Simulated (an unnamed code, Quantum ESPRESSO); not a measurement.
# Complex bands of CsBr, caesium chloride type, lattice constant set to 4.443 Å, part 2 of 3

How good a tunnel barrier is CsBr, caesium chloride type, lattice constant set to 4.443 Å?

Quantum ESPRESSO 7.5; plane-wave DFT, LDA, GBRV ultrasoft pseudopotentials; cross-check by the unnamed code with PAW datasets.

So far. Step 2 (SCF with pw.x): The run needed 7 iterations to bring the estimated error under 1e-09 Ry.

The structure was built from a prototype and need not be the compound's stable phase.

### Step 3. Complex band structure

Level of this step: complex band structure by pwcond; plane-wave DFT, LDA, GBRV ultrasoft pseudopotentials (Quantum ESPRESSO).

ikind = 0 solves one period of the crystal for all kz, real and complex, at each energy and k across. ewind and epsproj trim the two-dimensional plane-wave basis; nz1 sets the subslabs.

cbs.in

```
&inputcond
  outdir = './out'
  prefixl = 'scf'
  band_file = 'cbs'
  ikind = 0
  ewind = 4.0
  epsproj = 1e-05
  nz1 = 7
  energy0 = 7.44
  denergy = -0.24
/
4
  0.00000000 0.00000000 1.00000000
  0.50000000 0.00000000 1.00000000
  0.50000000 0.50000000 1.00000000
  0.25000000 0.00000000 1.00000000
40
```

Launch:

```sh
> OMP_NUM_THREADS=1 mpirun -n 2 pwcond.x -in cbs.in > cbs.out
```

The log of the run:

```text
[banner, memory and clock lines left out]
Program PWCOND v.7.5 starts

          URL

     ./out/scf.save/

     IMPORTANT: XC functional enforced from input :
     Exchange-correlation= PZ
                           (   1   1   0   0   0   0   0)
     Any further DFT definition will be discarded
     Please, verify this is what you really want

     Check: negative core charge=   -0.000001
     Reading collected, re-writing distributed wavefunctions

===== INPUT FILE containing the left lead =====

     GEOMETRY:

     lattice parameter (alat)  =       8.3961  a.u.
     the volume                =     591.8689 (a.u.)^3
     the cross section         =      70.4937 (a.u.)^2
     l of the unit cell        =       1.0000 (alat)
     number of atoms/cell      =            2
     number of atomic types    =            2

     crystal axes: (cart. coord. in units of alat)
               a(1) = (  1.0000  0.0000  0.0000 )
               a(2) = (  0.0000  1.0000  0.0000 )
               a(3) = (  0.0000  0.0000  1.0000 )

   Cartesian axes

     site n.     atom                  positions (alat units)
          1        Cs     tau(  1)=(  0.0000  0.0000  1.0000  )
          2        Br     tau(  2)=(  0.5000  0.5000  0.5000  )

     nr1s                      =           36
     nr2s                      =           36
     nr3s                      =           36
     nr1sx                     =           36
     nr2sx                     =           36
     nr3sx                     =           36
     nr1                       =           40
     nr2                       =           40
     nr3                       =           40
     nr1x                      =           40
     nr2x                      =           40
     nr3x                      =           40

 _______________________________
  Radii of nonlocal spheres:

     type       ibeta     ang. mom.          radius (alat units)
       Cs         1         0                    0.2759
       Cs         2         0                    0.2759
       Cs         3         1                    0.2759
       Cs         4         1                    0.2759
       Cs         5         2                    0.2759
       Cs         6         2                    0.2759
       Br         1         0                    0.2396
       Br         2         0                    0.2396
       Br         3         1                    0.2396
       Br         4         1                    0.2396
       Br         5         2                    0.2396
       Br         6         2                    0.2396
----- General information -----

----- Complex band structure calculation -----

     nrx                       =           36
     nry                       =           36
     nz1                       =            7

     energy0               =         7.4E+00
     denergy               =        -2.4E-01
     nenergy               =         40
     ecut2d                =         4.0E+01
     ewind                 =         4.0E+00
     epsproj               =         1.0E-05

     number of k_|| points=    4
                       cryst. coord.
        k(    1) = (   0.0000000   0.0000000), wk =   0.2500000
        k(    2) = (   0.5000000   0.0000000), wk =   0.2500000
        k(    3) = (   0.5000000   0.5000000), wk =   0.2500000
        k(    4) = (   0.2500000   0.0000000), wk =   0.2500000
----- Information about left lead -----

     nocros                   =           18
     noins                    =           18
     norb                     =           54
     norbf                    =           54
     nrz                      =           36

      iorb      type   ibeta   ang. mom.   m       position (alat)
        1        1       1        0        1   taunew(   1)=(  0.0000  0.0000  0.0000)
        2        1       2        0        1   taunew(   2)=(  0.0000  0.0000  0.0000)
        3        1       3        1        1   taunew(   3)=(  0.0000  0.0000  0.0000)
        4        1       3        1        2   taunew(   4)=(  0.0000  0.0000  0.0000)
        5        1       3        1        3   taunew(   5)=(  0.0000  0.0000  0.0000)
        6        1       4        1        1   taunew(   6)=(  0.0000  0.0000  0.0000)
        7        1       4        1        2   taunew(   7)=(  0.0000  0.0000  0.0000)
        8        1       4        1        3   taunew(   8)=(  0.0000  0.0000  0.0000)
        9        1       5        2        1   taunew(   9)=(  0.0000  0.0000  0.0000)
       10        1       5        2        2   taunew(  10)=(  0.0000  0.0000  0.0000)
       11        1       5        2        3   taunew(  11)=(  0.0000  0.0000  0.0000)
       12        1       5        2        4   taunew(  12)=(  0.0000  0.0000  0.0000)
       13        1       5        2        5   taunew(  13)=(  0.0000  0.0000  0.0000)
       14        1       6        2        1   taunew(  14)=(  0.0000  0.0000  0.0000)
       15        1       6        2        2   taunew(  15)=(  0.0000  0.0000  0.0000)
       16        1       6        2        3   taunew(  16)=(  0.0000  0.0000  0.0000)
       17        1       6        2        4   taunew(  17)=(  0.0000  0.0000  0.0000)
       18        1       6        2        5   taunew(  18)=(  0.0000  0.0000  0.0000)
       19        2       1        0        1   taunew(  19)=(  0.5000  0.5000  0.5000)
       20        2       2        0        1   taunew(  20)=(  0.5000  0.5000  0.5000)
       21        2       3        1        1   taunew(  21)=(  0.5000  0.5000  0.5000)
       22        2       3        1        2   taunew(  22)=(  0.5000  0.5000  0.5000)
       23        2       3        1        3   taunew(  23)=(  0.5000  0.5000  0.5000)
       24        2       4        1        1   taunew(  24)=(  0.5000  0.5000  0.5000)
       25        2       4        1        2   taunew(  25)=(  0.5000  0.5000  0.5000)
       26        2       4        1        3   taunew(  26)=(  0.5000  0.5000  0.5000)
       27        2       5        2        1   taunew(  27)=(  0.5000  0.5000  0.5000)
       28        2       5        2        2   taunew(  28)=(  0.5000  0.5000  0.5000)
       29        2       5        2        3   taunew(  29)=(  0.5000  0.5000  0.5000)
       30        2       5        2        4   taunew(  30)=(  0.5000  0.5000  0.5000)
       31        2       5        2        5   taunew(  31)=(  0.5000  0.5000  0.5000)
       32        2       6        2        1   taunew(  32)=(  0.5000  0.5000  0.5000)
       33        2       6        2        2   taunew(  33)=(  0.5000  0.5000  0.5000)
       34        2       6        2        3   taunew(  34)=(  0.5000  0.5000  0.5000)
       35        2       6        2        4   taunew(  35)=(  0.5000  0.5000  0.5000)
       36        2       6        2        5   taunew(  36)=(  0.5000  0.5000  0.5000)
       37        1       1        0        1   taunew(  37)=(  0.0000  0.0000  1.0000)
       38        1       2        0        1   taunew(  38)=(  0.0000  0.0000  1.0000)
       39        1       3        1        1   taunew(  39)=(  0.0000  0.0000  1.0000)
       40        1       3        1        2   taunew(  40)=(  0.0000  0.0000  1.0000)
       41        1       3        1        3   taunew(  41)=(  0.0000  0.0000  1.0000)
       42        1       4        1        1   taunew(  42)=(  0.0000  0.0000  1.0000)
       43        1       4        1        2   taunew(  43)=(  0.0000  0.0000  1.0000)
       44        1       4        1        3   taunew(  44)=(  0.0000  0.0000  1.0000)
       45        1       5        2        1   taunew(  45)=(  0.0000  0.0000  1.0000)
       46        1       5        2        2   taunew(  46)=(  0.0000  0.0000  1.0000)
       47        1       5        2        3   taunew(  47)=(  0.0000  0.0000  1.0000)
       48        1       5        2        4   taunew(  48)=(  0.0000  0.0000  1.0000)
       49        1       5        2        5   taunew(  49)=(  0.0000  0.0000  1.0000)
       50        1       6        2        1   taunew(  50)=(  0.0000  0.0000  1.0000)
       51        1       6        2        2   taunew(  51)=(  0.0000  0.0000  1.0000)
       52        1       6        2        3   taunew(  52)=(  0.0000  0.0000  1.0000)
       53        1       6        2        4   taunew(  53)=(  0.0000  0.0000  1.0000)
       54        1       6        2        5   taunew(  54)=(  0.0000  0.0000  1.0000)
    k slab    z(k)  z(k+1)     crossing(iorb=1,norb)
    1   0.0000 0.0278 0.0278   111111111111111111000000000000000000000000000000000000
    2   0.0278 0.0556 0.0278   111111111111111111000000000000000000000000000000000000
    3   0.0556 0.0833 0.0278   111111111111111111000000000000000000000000000000000000
    4   0.0833 0.1111 0.0278   111111111111111111000000000000000000000000000000000000
    5   0.1111 0.1389 0.0278   111111111111111111000000000000000000000000000000000000
    6   0.1389 0.1667 0.0278   111111111111111111000000000000000000000000000000000000
    7   0.1667 0.1944 0.0278   111111111111111111000000000000000000000000000000000000
    8   0.1944 0.2222 0.0278   111111111111111111000000000000000000000000000000000000
    9   0.2222 0.2500 0.0278   111111111111111111000000000000000000000000000000000000
   10   0.2500 0.2778 0.0278   111111111111111111111111111111111111000000000000000000
   11   0.2778 0.3056 0.0278   000000000000000000111111111111111111000000000000000000
   12   0.3056 0.3333 0.0278   000000000000000000111111111111111111000000000000000000
   13   0.3333 0.3611 0.0278   000000000000000000111111111111111111000000000000000000
   14   0.3611 0.3889 0.0278   000000000000000000111111111111111111000000000000000000
   15   0.3889 0.4167 0.0278   000000000000000000111111111111111111000000000000000000
   16   0.4167 0.4444 0.0278   000000000000000000111111111111111111000000000000000000
   17   0.4444 0.4722 0.0278   000000000000000000111111111111111111000000000000000000
   18   0.4722 0.5000 0.0278   000000000000000000111111111111111111000000000000000000
   19   0.5000 0.5278 0.0278   000000000000000000111111111111111111000000000000000000
   20   0.5278 0.5556 0.0278   000000000000000000111111111111111111000000000000000000
   21   0.5556 0.5833 0.0278   000000000000000000111111111111111111000000000000000000
   22   0.5833 0.6111 0.0278   000000000000000000111111111111111111000000000000000000
   23   0.6111 0.6389 0.0278   000000000000000000111111111111111111000000000000000000
   24   0.6389 0.6667 0.0278   000000000000000000111111111111111111000000000000000000
   25   0.6667 0.6944 0.0278   000000000000000000111111111111111111000000000000000000
   26   0.6944 0.7222 0.0278   000000000000000000111111111111111111000000000000000000
   27   0.7222 0.7500 0.0278   000000000000000000111111111111111111111111111111111111
   28   0.7500 0.7778 0.0278   000000000000000000000000000000000000111111111111111111
   29   0.7778 0.8056 0.0278   000000000000000000000000000000000000111111111111111111
   30   0.8056 0.8333 0.0278   000000000000000000000000000000000000111111111111111111
   31   0.8333 0.8611 0.0278   000000000000000000000000000000000000111111111111111111
   32   0.8611 0.8889 0.0278   000000000000000000000000000000000000111111111111111111
   33   0.8889 0.9167 0.0278   000000000000000000000000000000000000111111111111111111
   34   0.9167 0.9444 0.0278   000000000000000000000000000000000000111111111111111111
   35   0.9444 0.9722 0.0278   000000000000000000000000000000000000111111111111111111
   36   0.9722 1.0000 0.0278   000000000000000000000000000000000000111111111111111111
 ngper, shell number =          221          32
 ngper, n2d =          221         124
---  E-Ef =    7.4400000  k =    0.0000000   0.0000000
---  ie =          1  ik =          1
 Nchannels of the left tip =            0
 Right moving states:
   k1(2pi/a)   k2(2pi/a)   E-Ef (eV)
 Left moving states:
   k1(2pi/a)   k2(2pi/a)   E-Ef (eV)

---  E-Ef =    7.2000000  k =    0.0000000   0.0000000
---  ie =          2  ik =          1
 Nchannels of the left tip =            0
 Right moving states:
   k1(2pi/a)   k2(2pi/a)   E-Ef (eV)
 Left moving states:
   k1(2pi/a)   k2(2pi/a)   E-Ef (eV)
[... further energies and points left out ...]
---  E-Ef =   -1.6800000  k =    0.2500000   0.0000000
---  ie =         39  ik =          4
 Nchannels of the left tip =            0
 Right moving states:
   k1(2pi/a)   k2(2pi/a)   E-Ef (eV)
 Left moving states:
   k1(2pi/a)   k2(2pi/a)   E-Ef (eV)

---  E-Ef =   -1.9200000  k =    0.2500000   0.0000000
---  ie =         40  ik =          4
 Nchannels of the left tip =            0
 Right moving states:
   k1(2pi/a)   k2(2pi/a)   E-Ef (eV)
 Left moving states:
   k1(2pi/a)   k2(2pi/a)   E-Ef (eV)

Note: The following floating-point exceptions are signalling: IEEE_UNDERFLOW_FLAG IEEE_DENORMAL
Note: The following floating-point exceptions are signalling: IEEE_UNDERFLOW_FLAG IEEE_DENORMAL
```

Read from the output:

- peak of the smallest κ at the zone centre: 0.295 Å⁻¹
- energy of the peak at the zone centre: 1.68 eV
- peak of the smallest κ at (1/2, 0): 0.508 Å⁻¹
- peak of the smallest κ at (1/2, 1/2): 0.356 Å⁻¹
- peak of the smallest κ at (1/4, 0): 0.424 Å⁻¹

K across = (0, 0) in the cell's reciprocal vectors; values within 0.0025 1/Å of each other count once, columns are sorted by size at each energy, a dash where no further value was kept. Table of Im kz of the slowest decaying states by energy, zero at the highest filled level of the SCF mesh:

```csv
energy (eV),decay 1 (Å⁻¹),decay 2 (Å⁻¹),decay 3 (Å⁻¹)
-1.92,0.387,0.634,0.817
-1.44,0.233,0.625,0.763
-0.96,0.613,0.679,1.28
-0.48,0.514,0.597,1.21
-0.24,0.291,0.589,1.17
0.00,0.062,0.21,0.579
0.24,0.171,0.544,0.569
0.72,0.252,0.546,0.884
1.20,0.285,0.52,0.907
1.68,0.295,0.49,0.912
2.16,0.286,0.456,0.887
2.64,0.259,0.418,0.805
2.88,0.237,0.397,0.761
3.36,0.168,0.349,0.662
3.84,0.29,0.543,0.84
4.32,0.206,0.383,0.81
4.80,0.777,1.10,1.14
5.28,0.739,1.05,1.07
5.76,0.101,0.696,0.998
6.00,0.176,0.673,0.964
6.48,0.221,0.62,0.882
6.96,0.089,0.214,0.557
7.44,0.168,0.174,0.479
```

K across = (0, 0) in the cell's reciprocal vectors. The Re kz of states that move upwards by energy, zero at the highest filled level of the SCF mesh:

| energy (eV) | channel 1 (Å⁻¹) | channel 2 (Å⁻¹) | channel 3 (Å⁻¹) |
| --- | --- | --- | --- |
| -1.92 | - | - | - |
| -1.68 | - | - | - |
| -1.20 | - | - | - |
| -0.96 | -0.472 | - | - |
| -0.72 | -0.363 | - | - |
| -0.24 | -0.170 | - | - |
| 0.00 | - | - | - |
| 0.24 | - | - | - |
| 0.72 | - | - | - |
| 0.96 | - | - | - |
| 1.20 | - | - | - |
| 1.68 | - | - | - |
| 1.92 | - | - | - |
| 2.16 | - | - | - |
| 2.64 | - | - | - |
| 2.88 | - | - | - |
| 3.36 | - | - | - |
| 3.60 | - | - | - |
| 3.84 | 0.0922 | - | - |
| 4.32 | 0.231 | - | - |
| 4.56 | 0.281 | - | - |
| 4.80 | 0.0555 | 0.102 | 0.327 |
| 5.28 | 0.234 | 0.414 | 0.436 |
| 5.52 | 0.289 | 0.456 | 0.558 |
| 5.76 | 0.339 | 0.499 | - |
| 6.24 | 0.435 | 0.595 | - |
| 6.48 | 0.488 | 0.664 | - |
| 6.72 | 0.555 | - | - |
| 7.20 | - | - | - |
| 7.44 | - | - | - |

K across = (1/2, 0) in the cell's reciprocal vectors; values within 0.0025 1/Å of each other count once, columns are sorted by size at each energy, a dash where no further value was kept. The Im kz of the slowest decaying states by energy, zero at the highest filled level of the SCF mesh:

```csv
energy (eV),decay 1 (Å⁻¹),decay 2 (Å⁻¹),decay 3 (Å⁻¹)
-1.92,0.394,0.755,0.988
-1.68,0.341,0.726,0.939
-1.20,0.052,0.653,0.822
-0.96,0.487,0.716,0.75
-0.72,0.303,0.659,0.744
-0.24,0.285,0.302,0.758
0.00,0.243,0.377,0.757
0.24,0.342,0.427,0.753
0.72,0.433,0.488,0.596
0.96,0.458,0.506,0.635
1.20,0.476,0.518,0.66
1.68,0.498,0.528,0.636
1.92,0.503,0.526,0.617
2.16,0.507,0.522,0.598
2.64,0.502,0.507,0.559
2.88,0.487,0.505,0.538
3.36,0.447,0.495,0.527
3.60,0.421,0.471,0.489
3.84,0.39,0.447,0.46
4.32,0.303,0.374,0.392
4.56,0.239,0.32,0.361
4.80,0.136,0.252,0.326
5.28,0.235,0.405,0.511
5.52,0.161,0.386,0.479
5.76,0.056,0.366,0.443
6.24,0.131,0.316,0.347
6.48,0.078,0.284,0.293
6.72,0.195,0.202,0.211
7.20,0.148,0.294,0.926
7.44,0.132,0.322,0.882
```

K across = (1/2, 1/2) in the cell's reciprocal vectors; values within 0.0025 1/Å of each other count once, columns are sorted by size at each energy, a dash where no further value was kept. Im kz of the slowest decaying states against energy, zero at the highest filled level of the SCF mesh:

```csv
energy (eV),decay 1 (Å⁻¹),decay 2 (Å⁻¹),decay 3 (Å⁻¹)
-1.92,0.45,0.535,0.619
-1.44,0.322,0.405,0.613
-0.96,0.603,1.43,1.90
-0.48,0.195,0.591,1.38
-0.24,0.35,0.583,1.36
0.00,0.013,0.434,0.575
0.24,0.182,0.493,0.566
0.72,0.281,0.545,0.575
1.20,0.327,0.522,0.632
1.68,0.349,0.494,0.677
2.16,0.356,0.463,0.717
2.64,0.351,0.426,0.764
2.88,0.345,0.406,0.806
3.36,0.325,0.359,0.826
3.84,0.293,0.302,0.793
4.32,0.227,0.246,0.754
4.80,0.097,0.17,0.71
5.28,0.657,1.34,1.49
5.76,0.595,1.28,1.29
6.00,0.557,1.25,1.26
6.48,0.461,1.19,1.21
6.96,0.044,0.394,1.13
7.44,0.472,1.06,1.10
```

K across = (1/4, 0) in the cell's reciprocal vectors; values within 0.0025 1/Å of each other count once, columns are sorted by size at each energy, a dash where no further value was kept. The Im kz of the slowest decaying states by energy, zero at the highest filled level of the SCF mesh:

| energy (eV) | decay 1 (Å⁻¹) | decay 2 (Å⁻¹) | decay 3 (Å⁻¹) |
| --- | --- | --- | --- |
| -1.92 | 0.546 | 0.669 | 0.923 |
| -1.44 | 0.474 | 0.499 | 0.702 |
| -0.96 | 0.198 | 0.389 | 0.672 |
| -0.48 | 0.214 | 0.559 | 0.769 |
| -0.24 | 0.503 | 0.672 | 0.685 |
| 0.00 | 0.16 | 0.585 | 0.611 |
| 0.24 | 0.268 | 0.633 | 0.74 |
| 0.72 | 0.359 | 0.688 | 0.721 |
| 1.20 | 0.4 | 0.658 | 0.711 |
| 1.68 | 0.42 | 0.607 | 0.714 |
| 2.16 | 0.424 | 0.561 | 0.704 |
| 2.64 | 0.418 | 0.515 | 0.683 |
| 2.88 | 0.411 | 0.491 | 0.67 |
| 3.36 | 0.388 | 0.441 | 0.637 |
| 3.84 | 0.352 | 0.383 | 0.594 |
| 4.32 | 0.294 | 0.309 | 0.54 |
| 4.80 | 0.167 | 0.201 | 0.466 |
| 5.28 | 0.353 | 0.472 | 0.599 |
| 5.76 | 0.141 | 0.162 | 0.378 |
| 6.00 | 0.199 | 0.387 | 0.504 |
| 6.48 | 0.289 | 0.372 | 0.422 |
| 6.96 | 0.28 | 0.31 | 0.342 |
| 7.44 | 0.077 | 0.156 | 0.285 |

(Continued in part 3 of 3.)

[Logs are printed without paths, hosts, clocks, repeated set-up lines and the standing remarks that a program may print on its own settings, such as how far it seeks lower states.]

[Hosts, paths, dates, database ids (printed as entryN), source tags and the programs' standing remarks are cut or masked in the printed files.]

[Maps of the electrostatic potential energy from the unnamed code leave out the sawtooth potential of an applied field or a dipole correction, so their vacuum need not be flat; planar profiles and work functions include it.]
